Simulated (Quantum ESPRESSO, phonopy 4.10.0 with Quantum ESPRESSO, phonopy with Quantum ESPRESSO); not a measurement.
# WS2, 4 layers: zone-centre modes from displaced atoms

Is this structure of WS2, 4 layers stable at the zone centre?

Calculated with Quantum ESPRESSO 7.5; DFT PBEsol, plane waves, GBRV ultrasoft pseudopotentials (first level).

## (1) The structure

The cell holds 12 atoms: 4 W and 8 S. Cell: a = 3.155 Å, b = 3.155 Å, c = 36.620 Å, α = 90.0°, β = 90.0°, γ = 120.0°. Vacuum lies along c.

As a file:

```
W S
1.0
     1.57750   -2.73231    0.00000
     1.57750    2.73231    0.00000
     0.00000    0.00000   36.62000
W S
4 8
Direct
  0.33333 0.66667 0.24768
  0.66667 0.33333 0.41589
  0.33333 0.66667 0.58411
  0.66667 0.33333 0.75232
  0.66667 0.33333 0.29055
  0.66667 0.33333 0.20481
  0.33333 0.66667 0.45877
  0.33333 0.66667 0.37302
  0.66667 0.33333 0.62698
  0.66667 0.33333 0.54123
  0.33333 0.66667 0.79519
  0.33333 0.66667 0.70945
```

## (2) The level's own cell, Quantum ESPRESSO LDA

A level has its own equilibrium cell, which is sought here; levels that aren't relaxed below take the first one's cell. Plane waves with GBRV ultrasoft potentials: the basis doesn't move with the atoms and converges with the cutoff.

This step: DFT LDA, plane waves, GBRV ultrasoft pseudopotentials (Quantum ESPRESSO 7.5).

Input file relax.py:

```python
import os
import numpy as np
from ase.io import read, write
from ase.calculators.espresso import Espresso, EspressoProfile
from ase.constraints import FixSymmetry
from ase.optimize import BFGS
from ase.filters import FrechetCellFilter

def calculator(label):
    return Espresso(profile=EspressoProfile(command='mpirun -n 16 pw.x -nk 16', pseudo_dir=os.path.abspath('pseudo')), directory=label,
                    pseudopotentials={'W': 'W.upf', 'S': 'S.upf'}, kpts=(9, 9, 1),
                    input_data=dict(ecutwfc=54.0, ecutrho=324.0, occupations='smearing', smearing='gaussian', degauss=0.002, conv_thr=1e-10,
                                    mixing_beta=0.7, electron_maxstep=200, tprnfor=True, tstress=True))

atoms = read('POSCAR')
atoms.set_constraint(FixSymmetry(atoms, symprec=1e-3))
atoms.calc = calculator('relax')
opt = BFGS(FrechetCellFilter(atoms, mask=[1, 1, 0, 0, 0, 1]), trajectory='relax.traj')
if not opt.run(fmax=0.002, steps=80):
    raise RuntimeError('relaxation not converged')
print('cell', atoms.cell.cellpar().round(4), 'volume per atom', round(atoms.get_volume() / len(atoms), 4))
```

Input file POSCAR:

```
W  S 
 1.0000000000000000
     1.5774999999999999   -2.7323101489399035    0.0000000000000000
     1.5774999999999999    2.7323101489399035    0.0000000000000000
     0.0000000000000000    0.0000000000000000   36.6200000000000045
 W   S  
   4   8
Direct
  0.3333333333333333  0.6666666666666666  0.2476788640087384
  0.6666666666666666  0.3333333333333334  0.4158929546695795
  0.3333333333333333  0.6666666666666666  0.5841070453304205
  0.6666666666666666  0.3333333333333334  0.7523211359912616
  0.6666666666666666  0.3333333333333334  0.2905516111414528
  0.6666666666666666  0.3333333333333334  0.2048061168760240
  0.3333333333333333  0.6666666666666666  0.4587657018022938
  0.3333333333333333  0.6666666666666666  0.3730202075368651
  0.6666666666666666  0.3333333333333334  0.6269797924631348
  0.6666666666666666  0.3333333333333334  0.5412342981977061
  0.3333333333333333  0.6666666666666666  0.7951938831239760
  0.3333333333333333  0.6666666666666666  0.7094483888585472
```

On the command line:

```console
> python relax.py
```

Output:

```text

```

It took 23 min on 16 MPI ranks of Arm Neoverse V1, shared host.

The run was cut off at its time limit.

The time allotted to this level ran out, so this level gives no phonons.

## (3) Relaxing the cell, Quantum ESPRESSO PBEsol

A level has its own equilibrium cell, which is sought here; levels that aren't relaxed below take the first one's cell. Plane waves with GBRV ultrasoft potentials: the basis doesn't move with the atoms and converges with the cutoff.

The potential files change with the level, under the same file names as before.

This step: DFT PBEsol, plane waves, GBRV ultrasoft pseudopotentials (Quantum ESPRESSO 7.5).

relax.py is that of step 2.

POSCAR is that of step 2.

On the command line:

```console
> python relax.py
```

Output:

```text
[banners, grids, parts of the stress and lines that vanish by symmetry left out]
[clock times left out]
Step          Energy          fmax
BFGS:    0   -11279.993866        0.116638
BFGS:    1   -11279.995407        0.098761
BFGS:    2   -11279.997126        0.050762
BFGS:    3   -11279.997246        0.047014
[...]
BFGS:   25   -11280.008611        0.006268
BFGS:   26   -11280.008620        0.001005
cell [  3.1466   3.1466  36.62    90.      90.     120.    ] volume per atom 26.1671
```

It took 38 min on 16 MPI ranks; 9.9 h of CPU time.

Step by step (22 of 27):

| step | energy less that of the first step (eV) | largest force (eV/Å) | volume (Å³) |
| --- | --- | --- | --- |
| 1 | 0.0000 | 0.1133 | 315.68 |
| 2 | -0.0015 | 0.0845 | 315.59 |
| 3 | -0.0033 | 0.0342 | 315.32 |
| 5 | -0.0045 | 0.0699 | 314.45 |
| 6 | -0.0047 | 0.0564 | 314.15 |
| 7 | -0.0049 | 0.0219 | 314.00 |
| 8 | -0.0049 | 0.0195 | 314.00 |
| 10 | -0.0052 | 0.0590 | 314.06 |
| 11 | -0.0056 | 0.0945 | 314.13 |
| 12 | -0.0067 | 0.1526 | 314.21 |
| 13 | -0.0085 | 0.1915 | 314.27 |
| 15 | -0.0121 | 0.0701 | 314.16 |
| 16 | -0.0124 | 0.0203 | 314.08 |
| 17 | -0.0124 | 0.0187 | 314.06 |
| 18 | -0.0124 | 0.0144 | 314.05 |
| 20 | -0.0127 | 0.0341 | 314.05 |
| 21 | -0.0128 | 0.0466 | 314.06 |
| 22 | -0.0132 | 0.0595 | 314.07 |
| 23 | -0.0138 | 0.0602 | 314.08 |
| 25 | -0.0147 | 0.0237 | 314.03 |
| 26 | -0.0147 | 0.0063 | 314.01 |
| 27 | -0.0148 | 0.0010 | 314.01 |

| cell as run | before | after | change |
| --- | --- | --- | --- |
| a (Å) | 3.155 | 3.147 | -0.3 % |
| b (Å) | 3.155 | 3.147 | -0.3 % |

The atoms that moved most (Å, along periodic axes as changes of fractional coordinates times the final cell, across vacuum about the mean position):

| atom | dx | dy | dz | length |
| --- | --- | --- | --- | --- |
| S12 | 0.000 | 0.000 | 0.271 | 0.271 |
| S5 | 0.000 | 0.000 | -0.271 | 0.271 |
| W1 | 0.000 | 0.000 | -0.270 | 0.270 |
| W4 | 0.000 | 0.000 | 0.270 | 0.270 |
| S6 | 0.000 | 0.000 | -0.268 | 0.268 |
| S11 | 0.000 | 0.000 | 0.268 | 0.268 |
| S10 | 0.000 | 0.000 | 0.092 | 0.092 |
| S7 | 0.000 | 0.000 | -0.092 | 0.092 |

The relaxed structure:

```
W S
1.0
     1.57331   -2.72505    0.00000
     1.57331    2.72505    0.00000
     0.00000    0.00000   36.62000
W S
4 8
Direct
  0.33333 0.66667 0.24031
  0.66667 0.33333 0.41342
  0.33333 0.66667 0.58658
  0.66667 0.33333 0.75969
  0.66667 0.33333 0.28316
  0.66667 0.33333 0.19749
  0.33333 0.66667 0.45626
  0.33333 0.66667 0.37057
  0.66667 0.33333 0.62943
  0.66667 0.33333 0.54374
  0.33333 0.66667 0.80251
  0.33333 0.66667 0.71684
```

Numbers from this step:

* area per atom: 0.715 Å²

The cutoff is raised for this step, since the stress converges more slowly than the forces and a low one would shrink the cell.

## (4) Forces on displaced atoms, Quantum ESPRESSO PBEsol (own cell)

At the zone centre all cells move alike, so single atoms of the unit cell are moved, by 0.02 Å along the few directions that symmetry leaves unlike. In this tall cell the chosen directions point almost along c, so the in-plane shifts are only some thousandths of an Å and the in-plane and shear modes carry more noise.

Input file forces.py:

```python
import os
import numpy as np
from ase.io import read, write
from ase.calculators.espresso import Espresso, EspressoProfile
from glob import glob

def calculator(label):
    return Espresso(profile=EspressoProfile(command='mpirun -n 16 pw.x -nk 16', pseudo_dir=os.path.abspath('pseudo')), directory=label,
                    pseudopotentials={'W': 'W.upf', 'S': 'S.upf'}, kpts=(9, 9, 1),
                    input_data=dict(ecutwfc=40.0, ecutrho=240.0, occupations='smearing', smearing='gaussian', degauss=0.002, conv_thr=1e-10,
                                    mixing_beta=0.7, electron_maxstep=200, tprnfor=True, tstress=False))

forces = []
for name in sorted(glob('POSCAR-*')):
    atoms = read(name, format='vasp')
    atoms.calc = calculator(name.replace('POSCAR', 'disp'))
    forces.append(atoms.get_forces())
    print(name, 'energy', round(atoms.get_potential_energy(), 6), 'eV  largest force', round(float(abs(forces[-1]).max()), 5), 'eV/A', flush=True)
np.save('forces.npy', np.array(forces))
```

Input file POSCAR:

```
W  S 
 1.0000000000000000
     1.5733086198651627   -2.7250504655925303    0.0000000000000000
     1.5733086198651622    2.7250504655925298    0.0000000000000000
     0.0000000000000000    0.0000000000000000   36.6199999999999974
 W   S  
   4   8
Direct
  0.3333333333333333  0.6666666666666666  0.2403092000000000
  0.6666666666666666  0.3333333333333333  0.4134159000000000
  0.3333333333333333  0.6666666666666666  0.5865841000000002
  0.6666666666666666  0.3333333333333333  0.7596908000000001
  0.6666666666666666  0.3333333333333333  0.2831581000000000
  0.6666666666666666  0.3333333333333333  0.1974930000000000
  0.3333333333333333  0.6666666666666666  0.4562588000000000
  0.3333333333333333  0.6666666666666666  0.3705730000000000
  0.6666666666666666  0.3333333333333333  0.6294270000000001
  0.6666666666666666  0.3333333333333333  0.5437412000000000
  0.3333333333333333  0.6666666666666666  0.8025070000000001
  0.3333333333333333  0.6666666666666666  0.7168419000000000
```

Input file displace.py:

```python
import phonopy
from phonopy.interface.calculator import read_crystal_structure, write_supercells_with_displacements

cell, info = read_crystal_structure('POSCAR', interface_mode='vasp')
ph = phonopy.Phonopy(cell, supercell_matrix=[1, 1, 1], primitive_matrix='P')
ph.generate_displacements(distance=0.02)
write_supercells_with_displacements('vasp', ph.supercell, ph.supercells_with_displacements)
ph.save('phonopy_disp.yaml')
print(len(ph.supercells_with_displacements), 'displaced supercells of', len(ph.supercell), 'atoms')
```

On the command line:

```console
> python displace.py
> python forces.py
```

Output:

```text
[banners, grids, parts of the stress and lines that vanish by symmetry left out]
POSCAR-001 energy -11279.696762 eV  largest force 0.66614 eV/A
POSCAR-002 energy -11279.69675 eV  largest force 0.66674 eV/A
[...]
POSCAR-011 energy -11279.699611 eV  largest force 0.38085 eV/A
POSCAR-012 energy -11279.699873 eV  largest force 0.35684 eV/A
```

It took 25 min on 16 MPI ranks; 6.6 h of CPU time.

The largest force components lie between 0.36 and 0.67 eV/Å. The forces are taken at 40 Ry, well under the cutoff of the relaxation, so they carry a larger basis error.

## (5) From forces to phonons, Quantum ESPRESSO PBEsol (own cell)

Forces over shifts give the constants, symmetry fills in the rest, and the drift of the forces is removed so that the acoustic modes vanish at Γ.

Input file phonons.py:

```python
import numpy as np
import phonopy

ph = phonopy.load('phonopy_disp.yaml', produce_fc=False, is_nac=False)
f = np.load('forces.npy')
ph.forces = f - f.mean(axis=1, keepdims=True)
ph.produce_force_constants()
ph.symmetrize_force_constants()
ph.run_qpoints([[0, 0, 0]])
print('THz', np.round(ph.qpoints.frequencies[0], 3))
ph.set_irreps([0, 0, 0], degeneracy_tolerance=0.05)
ph.show_irreps()
```

On the command line:

```console
> python phonons.py
```

Output:

```text
THz [-0.     0.     0.     0.185  0.185  0.352  0.4    0.4    0.535  0.535
  0.598  0.738  8.835  8.835  8.846  8.846  8.858  8.858  8.865  8.865
 10.628 10.628 10.63  10.63  10.647 10.647 10.648 10.648 12.45  12.464
 12.481 12.483 13.076 13.09  13.115 13.118]

-------------------------------
  Irreducible representations
-------------------------------
q-point: [0. 0. 0.]
Point group: -3m
Point group at q-point: -3m

Original rotation matrices:

     1         2         3         4         5         6
 --------  --------  --------  --------  --------  --------
  1  0  0  -1  0  0   0 -1  0   0  1  0  -1  1  0   1 -1  0
  0  1  0   0 -1  0   1 -1  0  -1  1  0  -1  0  0   1  0  0
  0  0  1   0  0 -1   0  0  1   0  0 -1   0  0  1   0  0 -1

     7         8         9        10        11        12
 --------  --------  --------  --------  --------  --------
  0  1  0   0 -1  0   1 -1  0  -1  1  0  -1  0  0   1  0  0
  1  0  0  -1  0  0   0 -1  0   0  1  0  -1  1  0   1 -1  0
  0  0 -1   0  0  1   0  0 -1   0  0  1   0  0 -1   0  0  1

Transformation matrix:

 1.000  0.000  0.000
 0.000  1.000  0.000
 0.000  0.000  1.000

Rotation matrices after transformation matrix:

     E         i        C3        S6        C3        S6
 --------  --------  --------  --------  --------  --------
  1  0  0  -1  0  0   0 -1  0   0  1  0  -1  1  0   1 -1  0
  0  1  0   0 -1  0   1 -1  0  -1  1  0  -1  0  0   1  0  0
  0  0  1   0  0 -1   0  0  1   0  0 -1   0  0  1   0  0 -1

    C2'       sgd       C2'       sgd       C2'       sgd
 --------  --------  --------  --------  --------  --------
  0  1  0   0 -1  0   1 -1  0  -1  1  0  -1  0  0   1  0  0
  1  0  0  -1  0  0   0 -1  0   0  1  0  -1  1  0   1 -1  0
  0  0 -1   0  0  1   0  0 -1   0  0  1   0  0 -1   0  0  1

Character table:

  1 (  -0.000): Not found. Try adjusting tolerance value in IRREPS.
    ( 3,   0.0) ( 3, 180.0) ( 0,   0.0) ( 0,   0.0) ( 0,   0.0) ( 0,   0.0)
    ( 1, 180.0) ( 1,   0.0) ( 1, 180.0) ( 1,   0.0) ( 1, 180.0) ( 1,   0.0)

  4 (   0.185): Eg
    ( 2,   0.0) ( 2,   0.0) ( 1, 180.0) ( 1, 180.0) ( 1, 180.0) ( 1, 180.0)
    ( 0,   0.0) ( 0,   0.0) ( 0,   0.0) ( 0,   0.0) ( 0,   0.0) ( 0,   0.0)

  6 (   0.352): Not found. Try adjusting tolerance value in IRREPS.
    ( 3,   0.0) ( 1, 180.0) ( 0,   0.0) ( 2,   0.0) ( 0,   0.0) ( 2,   0.0)
    ( 1,   0.0) ( 1,   0.0) ( 1,   0.0) ( 1,   0.0) ( 1,   0.0) ( 1,   0.0)

  9 (   0.535): Eg
    ( 2,   0.0) ( 2,   0.0) ( 1, 180.0) ( 1, 180.0) ( 1, 180.0) ( 1, 180.0)
    ( 0,   0.0) ( 0,   0.0) ( 0,   0.0) ( 0,   0.0) ( 0,   0.0) ( 0,   0.0)

 11 (   0.598): A2u
    ( 1,   0.0) ( 1, 180.0) ( 1,   0.0) ( 1, 180.0) ( 1,   0.0) ( 1, 180.0)
    ( 1, 180.0) ( 1,   0.0) ( 1, 180.0) ( 1,   0.0) ( 1, 180.0) ( 1,   0.0)

 12 (   0.738): A1g
    ( 1,   0.0) ( 1,   0.0) ( 1,   0.0) ( 1,   0.0) ( 1,   0.0) ( 1,   0.0)
    ( 1,   0.0) ( 1,   0.0) ( 1,   0.0) ( 1,   0.0) ( 1,   0.0) ( 1,   0.0)

 13 (   8.835): Not found. Try adjusting tolerance value in IRREPS.
    ( 8,   0.0) ( 0,   0.0) ( 4, 180.0) ( 0,   0.0) ( 4, 180.0) ( 0,   0.0)
    ( 0,   0.0) ( 0,   0.0) ( 0,   0.0) ( 0,   0.0) ( 0,   0.0) ( 0,   0.0)

 21 (  10.628): Not found. Try adjusting tolerance value in IRREPS.
    ( 8,   0.0) ( 0,   0.0) ( 4, 180.0) ( 0,   0.0) ( 4, 180.0) ( 0,   0.0)
    ( 0,   0.0) ( 0,   0.0) ( 0,   0.0) ( 0,   0.0) ( 0,   0.0) ( 0,   0.0)

 29 (  12.450): Not found. Try adjusting tolerance value in IRREPS.
    ( 4,   0.0) ( 0,   0.0) ( 4,   0.0) ( 0,   0.0) ( 4,   0.0) ( 0,   0.0)
    ( 0,   0.0) ( 4,   0.0) ( 0,   0.0) ( 4,   0.0) ( 0,   0.0) ( 4,   0.0)

 33 (  13.076): Not found. Try adjusting tolerance value in IRREPS.
    ( 4,   0.0) ( 0,   0.0) ( 4,   0.0) ( 0,   0.0) ( 4,   0.0) ( 0,   0.0)
    ( 0,   0.0) ( 4,   0.0) ( 0,   0.0) ( 4,   0.0) ( 0,   0.0) ( 4,   0.0)
```

Worked out from the results:

```yaml
highest_optical_zone_centre_mode_no_lo_to_term: 437.6 cm⁻¹
lowest_optical_zone_centre_mode: 6.18 cm⁻¹
```

No LO-TO term; unit eigenvectors of the mass-weighted matrix. Modes at Γ, with each element's share of the kinetic energy; the lowest 24 and highest 6 of 36:

| mode | frequency (cm⁻¹) | W % | S % |
| --- | --- | --- | --- |
| 1 | 0.0 | 74 | 26 |
| 2 | 0.0 | 74 | 26 |
| 3 | 0.0 | 74 | 26 |
| 4 | 6.2 | 74 | 26 |
| 5 | 6.2 | 74 | 26 |
| 6 | 11.8 | 74 | 26 |
| 7 | 13.3 | 74 | 26 |
| 8 | 13.3 | 74 | 26 |
| 9 | 17.8 | 74 | 26 |
| 10 | 17.8 | 74 | 26 |
| 11 | 20.0 | 74 | 26 |
| 12 | 24.6 | 74 | 26 |
| 13 | 294.7 | 0 | 100 |
| 14 | 294.7 | 0 | 100 |
| 15 | 295.1 | 0 | 100 |
| 16 | 295.1 | 0 | 100 |
| 17 | 295.5 | 0 | 100 |
| 18 | 295.5 | 0 | 100 |
| 19 | 295.7 | 0 | 100 |
| 20 | 295.7 | 0 | 100 |
| 21 | 354.5 | 26 | 74 |
| 22 | 354.5 | 26 | 74 |
| 23 | 354.6 | 26 | 74 |
| 24 | 354.6 | 26 | 74 |
| 31 | 416.3 | 0 | 100 |
| 32 | 416.4 | 0 | 100 |
| 33 | 436.1 | 26 | 74 |
| 34 | 436.6 | 26 | 74 |
| 35 | 437.4 | 26 | 74 |
| 36 | 437.6 | 26 | 74 |

Displacements in mode 8 (13.3 cm⁻¹), the largest set to 1:
```
W1   0.00  1.00  0.00
W2   0.00 -1.00  0.00
W3   0.00 -1.00  0.00
W4   0.00  1.00  0.00
S5   0.00  0.99  0.00
S6   0.00  1.00  0.00
S7   0.00 -1.00  0.00
S8   0.00 -0.99  0.00
S9   0.00 -0.99  0.00
S10  0.00 -1.00  0.00
S11  0.00  1.00  0.00
S12  0.00  0.99  0.00
```

Displacements in mode 9 (17.8 cm⁻¹), the largest set to 1:
```
W1  -0.04 -0.40  0.00
W2   0.11  1.00  0.00
W3  -0.11 -1.00  0.00
W4   0.04  0.40  0.00
S5  -0.04 -0.39  0.00
S6  -0.04 -0.40  0.00
S7   0.11  0.99  0.00
S8   0.11  1.00  0.00
S9  -0.11 -1.00  0.00
S10 -0.11 -0.99  0.00
S11  0.04  0.40  0.00
S12  0.04  0.39  0.00
```

The lowest optical mode at Γ lies at 6 cm⁻¹. The 9 lowest optical modes, in which whole layers slide or breathe, lie at 6, 12, 13, 18, 20 and 25 cm⁻¹.

## (6) Outcome

```json
{
  "space group after relaxation": "P-3m1",
  "highest optical zone-centre mode (no LO-TO term) (first level)": "437.6 cm⁻¹"
}
```

With Quantum ESPRESSO PBEsol the optical modes of WS2 at the zone centre run from 6 to 438 cm⁻¹, so it is stable at Γ. The rigid-layer modes lie at 6, 12, 13, 18, 20 and 25 cm⁻¹ with PBEsol. The shear modes among them rest on in-plane shifts of a few thousandths of an Å and are less sure than the breathing modes. No phonons were obtained from Quantum ESPRESSO LDA. These are harmonic frequencies at zero temperature: anharmonic shifts and linewidths and thermal expansion are left out. Spin-orbit coupling is left out, which can matter for the heavy elements here. The sheet is repeated along c with vacuum between and no cut of the Coulomb interaction. The slab follows the bulk's usual stacking. Volumes include the vacuum, so their changes are changes of area. Without a dispersion term the binding between layers is left to the functional's own error: LDA binds by chance, gradient-corrected functionals hardly bind.

[Host names and launcher messages were left out of these logs when they were recorded.]

[Logs are printed without paths, hosts, clocks, repeated set-up lines and the standing remarks that a program may print on its own settings, such as how far it seeks lower states.]

[Hosts, paths, dates, database ids (printed as entryN), source tags and the programs' standing remarks are cut or masked in the printed files.]
